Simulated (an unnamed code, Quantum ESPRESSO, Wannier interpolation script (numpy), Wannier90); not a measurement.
# Spin Hall response of honeycomb sheet of Sb, part 2 of 2

Wanted: a Wannier model of honeycomb sheet of Sb with spin–orbit coupling and its spin Hall conductivity.

unnamed code; PBE, plane waves, spinors with spin–orbit coupling; Wannier interpolation.

So far. Step 4 (The state with spin–orbit coupling): The run, held to time reversal, converged; its Fermi energy lies at -0.09 eV on this program's zero. Step 5 (Topological invariants): The Z₂ index is 0: no edge states are protected by time reversal.

## (6) The Wannier set

Level of this step: PBE plane-wave DFT on spinors with spin-orbit coupling, PAW potentials; Wannier functions (unnamed code).

Hall sums need up to millions of k-points, far too many to solve directly. Wannier functions carry the Hamiltonian from a coarse mesh to any point. States in the frozen window are kept exactly on the mesh, and the wide outer window gives the s and p orbitals states to project on.

Trial orbitals: Sb 5s and Sb 5p (16 spinor functions). The windows are counted from -0.05 eV, midway between the highest filled and the lowest empty state of the run before: outer to 10.0 eV above it, frozen to 1.9 eV.

input.yaml reads:

```yaml
crystal:
  lattice:
    - [4.1273064121, 2.939e-07, 0.0]
    - [-2.0636534606, 3.5743520552, 0.0]
    - [0.0, 0.0, 14.5]
  atoms:
    - { symbol: Sb, position: [0.3333333333, 0.6666666667, 0.5562429193] }
    - { symbol: Sb, position: [0.6666666667, 0.3333333333, 0.4437570807] }
kpoints:
  mp_grid: { grid: [6, 6, 1] }
scf:
  occupations: { method: fermi_dirac, width: 0.05 }
  n_extra_bands: 8
  max_iter: 120
hamiltonian:
  xc: pbe
magnetization:
  noncollinear: true
  spin_orbit: true
checkpoint:
  read: ck
output:
  wannier:
    kmesh: [4, 4, 1]
    projections: [{ species: Sb, l: s, shell: 5 }, { species: Sb, l: p, shell: 5 }]
    seedname: w
    disentanglement: { window: [-12.19, 9.95], frozen_window: [-12.19, 1.85] }
```

Started as:

```console
> dft run input.yaml --threads 4 --pin off --max-ram 10240MiB --backend cpu --events-out ev --progress --plain --runs-dir out
```

Numbers of over 12 decimals in the logs are rounded to 6 here.

Log:

```text
[...]
Crystal: 2 atoms, lattice volume = 213.910 Å³
Basis set: ecut = 420 eV, 4105 PW (Γ)
Bands: 38, of which v1, the nominal top of the filled ones, is band 30 counted from 1 (29 counted from 0)
Symmetry: 12 space group operations + 12 with time reversal
[...]
k-points: 7 of 36
Projection manifold: j_resolved (fully-relativistic pseudo-atomic orbitals)
[...]
SCF iter   3: F=-12973.629400 eV  HF=-12973.629400 eV  |F-HF|=3.42e-9  |Δ(HF+E_count)|=   9.76e-9  Δρ=7.76e-7  dr2=1.35e-9  dr2_m=0.00e0 (ungated)  ethr=2.20e-11  |M|=0.00e0 ∫|m|=0.00e0 μB  |m|>n=0.0e0 m-floor=0.0e0 τ_xc=0.0e0  ⟨swp⟩=1.0  Hψ=403  notcnv=0
SCF 1 converged in 3 iterations: F = -12973.629400 eV  dr2 = 1.35e-9
[...]
WARN: eigensolver did not converge in 7 slots of this pass, the one above among them; of largest residual over every band (k=4): 2 band(s) unlocked (lowest unlocked band 36, counted from 0; max residual 2.06e-2 eV among the unlocked bands, 2.06e-2 eV over every band); of lowest unlocked band (k=0): band 36
the Wannier pass solved 7 of the 16 points of its mesh, and has the states at the others by symmetry: states obtained by the crystal's operations at points that were solved too leave a residual of 1.71e-13 eV (read by the count's bands and the next), within 1.11e-5 eV
[...]
SCF converged after 3 iterations
Magnetization: |M| = 0.0000 μB,  M = (+0.0000, +0.0000, +0.0000) μB
Absolute magnetization: 0.0000 μB (∫|m|)
  site 0: m = (+0.0000, +0.0000, +0.0000) μB, |m| = 0.0000 μB  (R = 1.19 Å)
  site 1: m = (+0.0000, +0.0000, +0.0000) μB, |m| = 0.0000 μB  (R = 1.19 Å)
Free energy (F): -12973.629400 eV
[...]
Internal energy: -12973.629396 eV  (E = F + TS)
E sigma→0 (E₀):  -12973.629398 eV
Entropy (-TS):   -0.000004 eV (-0.002 meV/atom)
Fermi energy:    -0.088154 eV
[...]
--- Band table (eV; the first three rows and the last of 7) ---
  k-point 0: bands = [... 26 lower, -0.9070, -0.9070, -0.5694, -0.5694, 0.6798, 0.6798, 1.7444, 1.7444, ... 4 higher]
  k-point 1: bands = [... 26 lower, -1.5361, -1.5361, -1.1297, -1.1297, 0.9243, 0.9243, 2.3472, 2.3472, ... 4 higher]
  k-point 2: bands = [... 26 lower, -2.1861, -2.1861, -1.5696, -1.5696, 0.4829, 0.4829, 2.2570, 2.2570, ... 4 higher]
  k-point 6: bands = [... 26 lower, -2.6941, -2.6941, -2.5149, -2.5149, 0.7226, 0.7226, 2.7015, 2.7015, ... 4 higher]
```

Wall time 15 s (4 threads of Arm Neoverse V2, shared host); peak memory 0.87 GiB.

The run warns that some states missed the solver's threshold; the test on the path below shows whether that reached the model.

The run wrote the overlaps, projections and energies for the next step.

## (7) Interpolation on dense meshes

The spin Berry curvature peaks sharply where spin–orbit coupling splits states near the Fermi energy, so the sum is repeated on finer meshes, and a temperature smooths the occupation step.

A script picks the subspace from the projections, lowers the spread by a short descent, and takes spin and orbital operators from the orthonormalised projections. Pairs of states closer than 0.02 eV are damped in the spin and orbital sums (the key broadening serves the optics alone). Meshes are rounded to multiples of the Wannier mesh, and the results are averaged over the point group, which imposes its zeros and equalities. The tops of the windows are set anew from the energies on the Wannier mesh. The cell holds 14.5 Å along the normal, vacuum included. Logs give S/cm of that cell; tables and results give the sheet's conductance, and components with a current or field along the normal have no meaning.

berry.in reads:

```
seed = w
model = projections
fermi_energy = -0.05231
temperature = 100
threads = 4
meshes = 44 44 1  96 96 1  148 148 1
reduce_mesh = true
outer_window = -12.19 9.10
frozen_window = -12.19 2.11
subspace_iterations = 15
spread_steps = 150
start = atomic
broadening = 0.1
bands_file = bands.tsv
path = 0 0 0  0.5 0 0  0.33333333 0.33333333 0  0 0 0
check_window = 2.02
```

Started as:

```console
> python berry.py berry.in
```

Log:

```text
Wannier interpolation of Berry-phase quantities

 bands 58, functions 16, k-points 16 (4 4 1), neighbours 8
 states in the outer window: 32 to 36; frozen: 12 to 14
 subspace: Omega_I = 27.2781 A^2 after 15 iterations; least singular value of the projections 5.74e-01; spread descent 44 steps; share on the trial orbitals 0.9856
 total spread 34.1488 A^2
   n      centre (A)                     spread (A^2)
   1    0.0000    2.4271    7.4006     1.9763
   2    0.0000    2.4271    7.4006     1.9763
   3    2.0636    1.1473    7.0994     1.9763
   4    2.0636    1.1473    7.0994     1.9763
   5    0.0000    2.9578    8.5193     1.9225
   6    0.0000    2.9578    8.5193     1.9225
[...]
sums are averaged over 24 operations of the point group (12 with time reversal)

 bands on the path within 2.02 eV of the Fermi level: miss against the run's own, r.m.s. 79.6 meV, largest 339 meV (475 levels)
 model ready after 0 s

 anomalous Hall conductivity at the Fermi level (S/cm)
   mesh            T = 0: yz          zx          xy    |  T: yz          zx          xy       seconds   points summed
   44   44    1          0.0         0.0         0.0  |         0.0         0.0         0.0       0.3      1936
   96   96    1          0.0         0.0         0.0  |         0.0         0.0         0.0       0.2       976
  148  148    1          0.0         0.0         0.0  |         0.0         0.0         0.0       0.4      2128
 mesh 44 44 1: spin Hall z:xy x:yz y:zx       4.8       2.2       2.4; orbital     -33.8       8.1       5.6; Nernst   0.000   0.000   0.000
 mesh 96 96 1: spin Hall z:xy x:yz y:zx       4.9       2.2       2.2; orbital     -33.0       8.0       7.4; Nernst   0.000   0.000   0.000
 mesh 148 148 1: spin Hall z:xy x:yz y:zx       4.9       2.2       2.2; orbital     -33.0       8.0       7.4; Nernst   0.000   0.000   0.000
 largest part removed by the averaging on the shifted mesh 44 44 1 (noise of model and mesh): ahc 0, shc 0, ohc 6

 at the Fermi level, T = 100 K: states below 10.000, density of states 0.000 /eV a cell
[...]
plasma energies xx yy zz (eV):    0.000    0.000    0.000
[...]
spin Hall conductivity ((hbar/e) S/cm); rows current, columns field
   x         0.4        0.0        0.0
             0.0       -0.4        2.2
             0.0       -2.2        0.0
   y         0.0       -0.4       -2.2
            -0.4        0.0        0.0
             2.2        0.0        0.0
   z         0.0        4.9        0.0
            -4.9        0.0        0.0
             0.0        0.0        0.0
 orbital (atom-centred) Hall conductivity ((hbar/e) S/cm); rows current, columns field
   x       -38.4        0.0        0.0
             0.0       38.4        8.0
             0.0       -7.4        0.0
   y         0.0       38.4       -8.0
            38.4        0.0        0.0
             7.4        0.0        0.0
   z         0.0      -33.0        0.0
            33.0        0.0        0.0
             0.0        0.0        0.0
[...]
done after 1 s
```

Wall time 1.6 s (4 threads); peak memory 0.1 GiB; 3.9 s of CPU time.

The model misses the run's bands near the Fermi energy by more than 50 meV r.m.s. or 400 meV, so its sums are not taken as properties.

This step gave:

- least singular value of the projections: 0.5738
- miss along the path near the Fermi energy, r.m.s.: 0.07957 eV
- miss along the path near the Fermi energy, largest: 0.3386 eV

## (8) Results

| Item | Value |
| --- | --- |
| Hall conductivities | none obtained |

**Reading.** No Hall value is taken from this chain: the model missed its limits, as told above.

[Logs and program files are shortened in this print: banners, set-up blocks, solver, clock and traceback lines can be left out without a mark of their own.]

[Logs are printed without paths, hosts, clocks, repeated set-up lines and the standing remarks that a program may print on its own settings, such as how far it seeks lower states.]

[Hosts, paths, dates, database ids (printed as entryN), source tags and the programs' standing remarks are cut or masked in the printed files.]

[Where a cell is said to come from a database of computed structures, the database is the Materials Project.]

[Lattice constants of own cells that a recipe calls measured were typed without a cited source.]

[This study's Quantum ESPRESSO runs used version 7.5.]
